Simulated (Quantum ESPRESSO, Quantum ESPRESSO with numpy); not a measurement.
# Band extrema and thermoelectric coefficients of AlGa3As4 (ordered alloy, x = 0.75, cubic ordering, run in its primitive cell, cell built by hand), part 7 of 7

Aim: where do the bands of AlGa3As4 (ordered alloy, x = 0.75, cubic ordering, run in its primitive cell, cell built by hand) have their extrema, how heavy are electrons and holes, and what Seebeck coefficient follows?

Quantum ESPRESSO 7.5; DFT PBEsol, scalar-relativistic, plane waves, GBRV ultrasoft pseudopotentials.

So far. Step 6 (Bands along a path): The path shows a direct gap of 0.76 eV (valence top at Γ, conduction bottom at Γ). Step 7 (Effective masses): The refined gap is 0.756 eV, within a few meV of the value on the ground-state mesh. The valence top is threefold here, which spin–orbit coupling would split.

The structure was built from a prototype and need not be the compound's stable phase.

## Step 8: Boltzmann transport at constant relaxation time

The bands are interpolated by star functions and summed on a fine mesh. With rigid bands and one relaxation time τ, the Seebeck coefficient is free of τ and the conductivities scale with it.

This step: DFT PBEsol, scalar-relativistic, plane waves, GBRV ultrasoft pseudopotentials (Quantum ESPRESSO with numpy post-processing).

This step gave:

| Property | Result |
| --- | --- |
| hole density-of-states mass at 300 K | 1.12 m_e, all valleys |
| electron density-of-states mass at 300 K | 0.0572 m_e, all valleys; rough where light |
| gap used | 0.7559 eV |

Rigid bands, constant relaxation time; rows that the mesh does not resolve are left out; x, y and z agree. Transport, by row, the first 40 of 43 rows:

| T (K) | doping (cm^-3, + holes) | mu - E_VBM (eV) | S x (uV/K) | sigma/tau x (1/(Ω m s)) | kappa_e/tau x (W/(m K s)) | S² sigma/tau x (W/(m K² s)) | R_H, B along z (cm³/C) | Lorenz number (1e-8 V²/K²) | conductivity mass (m_e) | minority/majority carriers | mean S with tau ~ 1/DOS (uV/K) |
| --- | --- | --- | --- | --- | --- | --- | --- | --- | --- | --- | --- |
| 300 | -1.00e21 | 1.452 | -34.8 | 9.63e19 | 7.14e14 | 1.17e11 | -0.00583 | 2.47 | 0.293 | 1.20e-26 | 6.2 |
| 300 | -3.00e20 | 1.275 | -43.4 | 3.88e19 | 2.81e14 | 7.33e10 | -0.0197 | 2.41 | 0.218 | 3.80e-23 | -11 |
| 300 | -1.00e20 | 1.149 | -56.8 | 1.61e19 | 1.23e14 | 5.19e10 | -0.066 | 2.55 | 0.175 | 1.50e-20 | 4.4 |
| 300 | -3.00e19 | 1.045 | -72.4 | 6.62e18 | 5.11e13 | 3.48e10 | -0.227 | 2.57 | 0.128 | 2.80e-18 | 33.5 |
| 300 | 1.00e17 | 0.1473 | 740.7 | 6.62e15 | 3.62e10 | 3.63e9 | 78.8 | 1.83 | 0.426 | 2.00e-10 | 660.2 |
| 300 | 1.00e18 | 0.0876 | 542.6 | 6.61e16 | 3.62e11 | 1.95e10 | 7.86 | 1.83 | 0.426 | 2.00e-12 | 462.9 |
| 300 | 3.00e18 | 0.0588 | 448.4 | 1.98e17 | 1.08e12 | 3.98e10 | 2.61 | 1.83 | 0.427 | 2.20e-13 | 370.5 |
| 300 | 1.00e19 | 0.0264 | 346.5 | 6.58e17 | 3.60e12 | 7.89e10 | 0.773 | 1.82 | 0.429 | 1.90e-14 | 274.4 |
| 300 | 3.00e19 | -0.0057 | 255.8 | 1.96e18 | 1.08e13 | 1.28e11 | 0.249 | 1.84 | 0.432 | 1.80e-15 | 197.2 |
| 300 | 1.00e20 | -0.0496 | 161.3 | 6.43e18 | 3.74e13 | 1.67e11 | 0.0697 | 1.94 | 0.438 | 1.00e-16 | 124.4 |
| 300 | 3.00e20 | -0.1145 | 91.6 | 1.89e19 | 1.27e14 | 1.59e11 | 0.021 | 2.23 | 0.448 | 2.70e-18 | 58.7 |
| 300 | 1.00e21 | -0.2474 | 44.6 | 6.15e19 | 4.24e14 | 1.23e11 | 0.0057 | 2.3 | 0.458 | 4.80e-21 | 33.7 |
| 600 | -1.00e21 | 1.437 | -68.9 | 9.44e19 | 1.43e15 | 4.48e11 | -0.00592 | 2.51 | 0.298 | 9.10e-14 | 8.1 |
| 600 | -3.00e20 | 1.256 | -87.6 | 3.73e19 | 5.66e14 | 2.86e11 | -0.0203 | 2.53 | 0.227 | 1.00e-11 | -2.3 |
| 600 | -1.00e20 | 1.123 | -112.8 | 1.54e19 | 2.44e14 | 1.96e11 | -0.067 | 2.64 | 0.183 | 3.90e-10 | 20.2 |
| 600 | -3.00e19 | 1.01 | -140.2 | 6.05e18 | 1.04e14 | 1.19e11 | -0.238 | 2.87 | 0.14 | 1.20e-8 | 34.9 |
| 600 | -1.00e19 | 0.9193 | -160.7 | 2.60e18 | 4.89e13 | 6.71e10 | -0.719 | 3.14 | 0.108 | 2.00e-7 | -14.8 |
| 600 | -1.00e18 | 0.7545 | -268.9 | 3.53e17 | 5.98e12 | 2.55e10 | -6.85 | 2.82 | 0.0799 | 4.90e-5 | -173.8 |
| 600 | -1.00e17 | 0.6266 | -451.5 | 3.72e16 | 6.67e11 | 7.58e9 | -67.3 | 2.99 | 0.0762 | 0.0058 | -363.9 |
| 600 | 1.00e17 | 0.3599 | 773.2 | 6.62e15 | 4.53e11 | 3.96e9 | 49.7 | 11.4 | 0.428 | 0.0059 | -464.7 |
| 600 | 1.00e18 | 0.241 | 632 | 6.36e16 | 7.38e11 | 2.54e10 | 6.68 | 1.93 | 0.443 | 5.90e-5 | 523.8 |
| 600 | 3.00e18 | 0.184 | 538 | 1.91e17 | 2.11e12 | 5.52e10 | 2.23 | 1.84 | 0.443 | 6.60e-6 | 476.8 |
| 600 | 1.00e19 | 0.1207 | 434.8 | 6.35e17 | 7.01e12 | 1.20e11 | 0.667 | 1.84 | 0.444 | 5.80e-7 | 379.8 |
| 600 | 3.00e19 | 0.0612 | 341.3 | 1.90e18 | 2.11e13 | 2.22e11 | 0.22 | 1.85 | 0.444 | 6.10e-8 | 288.9 |
| 600 | 1.00e20 | -0.0106 | 241.7 | 6.30e18 | 7.18e13 | 3.68e11 | 0.0643 | 1.9 | 0.447 | 4.60e-9 | 194.3 |
| 600 | 3.00e20 | -0.094 | 158.4 | 1.87e19 | 2.24e14 | 4.69e11 | 0.0203 | 2 | 0.452 | 3.00e-10 | 117.5 |
| 600 | 1.00e21 | -0.2398 | 84 | 6.05e19 | 7.86e14 | 4.28e11 | 0.00553 | 2.17 | 0.466 | 5.40e-12 | 56.7 |
| 900 | -1.00e21 | 1.412 | -100.6 | 9.21e19 | 2.06e15 | 9.31e11 | -0.00598 | 2.49 | 0.306 | 2.60e-9 | 3 |
| 900 | -3.00e20 | 1.222 | -131.8 | 3.52e19 | 8.33e14 | 6.11e11 | -0.0211 | 2.63 | 0.24 | 1.00e-7 | 7.6 |
| 900 | -1.00e20 | 1.081 | -167.4 | 1.43e19 | 3.61e14 | 4.00e11 | -0.0695 | 2.81 | 0.197 | 1.90e-6 | 18.1 |
| 900 | -3.00e19 | 0.952 | -209.9 | 5.29e18 | 1.49e14 | 2.33e11 | -0.252 | 3.12 | 0.16 | 3.30e-5 | -15 |
| 900 | -1.00e19 | 0.8468 | -255 | 2.09e18 | 6.38e13 | 1.36e11 | -0.781 | 3.4 | 0.135 | 3.80e-4 | -81.7 |
| 900 | -3.00e18 | 0.7411 | -322.6 | 7.08e17 | 2.36e13 | 7.37e10 | -2.6 | 3.71 | 0.12 | 0.005 | -168.4 |
| 900 | -1.00e18 | 0.6539 | -387.4 | 2.60e17 | 1.27e13 | 3.90e10 | -7.33 | 5.44 | - | 0.044 | -249.7 |
| 900 | -1.00e17 | 0.5489 | -326.4 | 8.08e16 | 1.79e13 | 8.61e9 | -20.4 | 24.6 | - | 0.64 | -358.9 |
| 900 | 1.00e17 | 0.5142 | -174.1 | 6.22e16 | 2.20e13 | 1.89e9 | -21.2 | 39.3 | - | 0.64 | -393.3 |
| 900 | 1.00e18 | 0.4114 | 472.4 | 7.71e16 | 1.79e13 | 1.72e10 | 0.193 | 25.8 | - | 0.045 | -434.3 |
| 900 | 3.00e18 | 0.3291 | 561.5 | 1.92e17 | 9.86e12 | 6.04e10 | 1.73 | 5.72 | 0.444 | 0.0055 | -148.6 |
| 900 | 1.00e19 | 0.2354 | 485 | 6.22e17 | 1.24e13 | 1.46e11 | 0.608 | 2.2 | 0.453 | 4.90e-4 | 302.9 |
| 900 | 3.00e19 | 0.148 | 393.5 | 1.86e18 | 3.16e13 | 2.88e11 | 0.204 | 1.89 | 0.454 | 5.30e-5 | 326.2 |

Mean of the diagonal. Seebeck coefficient against p-type doping:

| p-type doping (cm^-3) | 300 K (μV/K) | 600 K (μV/K) | 900 K (μV/K) |
| --- | --- | --- | --- |
| 1.0e17 | 741 | 773 | -174 |
| 1.0e18 | 543 | 632 | 472 |
| 3.0e18 | 448 | 538 | 562 |
| 1.0e19 | 346 | 435 | 485 |
| 3.0e19 | 256 | 341 | 394 |
| 1.0e20 | 161 | 242 | 292 |
| 3.0e20 | 91.6 | 158 | 204 |
| 1.0e21 | 44.6 | 84 | 120 |

The density of states has structure finer than the step of the table below, so its rows give means over 0.2 eV, whole bins alone (the curve runs from -1.5 to 2.24 eV). Peaks (eV: height): -1.08: 6.27, 2.22: 5.19.

Density of states against energy, zero at the valence-band maximum; means over each step:

| energy (eV) | density of states (states/eV/cell) |
| --- | --- |
| -1.4 | 5.42 |
| -1.2 | 5.45 |
| -1.0 | 4.55 |
| -0.8 | 2.55 |
| -0.6 | 2.19 |
| -0.4 | 1.59 |
| -0.2 | 1.01 |
| 0.0 | 0.204 |
| 0.2 | 0 |
| 0.4 | 0 |
| 0.6 | 0 |
| 0.8 | 0.00315 |
| 1.0 | 0.0462 |
| 1.2 | 0.265 |
| 1.4 | 0.885 |
| 1.6 | 1.97 |
| 1.8 | 2.69 |
| 2.0 | 3.62 |

The hot, lightly doped rows show conduction by both carriers. Its onset is set by the gap, which a semilocal level does not get right.

Settings: bands on 10×10×10 points, 416 star functions (5 a point), sums on 70×70×70; no shift of the gap.

The thermal density-of-states mass of electrons, 0.057 mₑ, differs from 0.049 mₑ from the curvature and the valley count: the sum on the mesh is rough for so light a band.

## Step 9: Summary of results

```
gap                                                      : 0.756 eV, direct
valence-band maximum                                     : Γ
conduction-band minimum                                  : Γ
electron masses (mₑ)                                     : 0.0486, 0.0486, 0.0486
hole masses along [100], from the top branch down (mₑ)   : 0.382, 0.382, 0.0471
hole masses along [111], from the top branch down (mₑ)   : 0.93, 0.93, 0.0411
Seebeck coefficient at 300 K, p-type 1e19 cm⁻³ (x, y, z) : 346, 346, 346 µV/K
```

What this shows: AlGa3As4 (ordered alloy, x = 0.75, cubic ordering, run in its primitive cell, cell built by hand) has a direct gap of 0.76 eV at this level, from Γ to Γ, with conductivity masses of 0.049 mₑ (from the curvature) for electrons and 0.43 mₑ (thermal average) for holes. The conduction valley is nearly isotropic. It turns non-parabolic quickly (1.5 per eV), so the mass rises with filling. A second conduction valley lies only 0.226 eV higher and fills at high doping or temperature. The valence top is 3-fold degenerate, so holes have several branches whose masses depend on direction. Spin–orbit coupling, left out here, would split a branch off, which lowers the hole density of states and the p-type Seebeck coefficient. At 1e20 cm⁻³ and 300 K the power factor over τ is larger for holes, by a factor of 3.2; equal relaxation times are assumed, which favours heavy bands. At low doping and high temperature, carriers excited across this gap cut the Seebeck coefficient and raise the Lorenz number. In a two-band k·p picture mₑ/m* = 1 + E_P/E_g, which gives a Kane energy of 15 eV: the mass scales with the gap, so a level that opens the gap makes the electrons heavier. Between 1e17 and 1e18 cm⁻³ the Seebeck coefficient of holes falls by 198 µV/K, the (k/e) ln 10 = 198 µV/K a decade of a non-degenerate gas. Semilocal functionals usually give gaps that are too small, and light masses that are too light along with them. Spin–orbit coupling is left out, which can shift and split bands of the heavier elements. One small ordered cell stands for the alloy; a random alloy has other splittings and another bowing.

Measured cost of this study's runs, whether or not they are used above (Quantum ESPRESSO's pw.x, PBEsol, AlGa3As4, 8 atoms, cutoff 45 Ry), all on 4 MPI ranks of Intel Xeon Platinum 8375C at 2.90GHz (Ice Lake), shared host:

| run | k-mesh | dense mesh | runs | wall time |
| --- | --- | --- | --- | --- |
| SCF | 4×4×4 | – | 2 | 21 to 27 s each |
| cell relaxation | 4×4×4 | – | 1 | 90 s |
| states at fixed density | 10×10×10 | 10×10×10 | 1 | 61 s |
| bands at fixed density | – | – | 2 | 61 s to 3.3 min each |

Each time is that of one step. Some steps read the files of earlier runs, which need not all be listed here.

[Launcher and loader lines and one remark on files are left out of these logs.]

[Logs are printed without paths, hosts, clocks, repeated set-up lines and the standing remarks that a program may print on its own settings, such as how far it seeks lower states.]

[Hosts, paths, dates, database ids (printed as entryN), source tags and the programs' standing remarks are cut or masked in the printed files.]
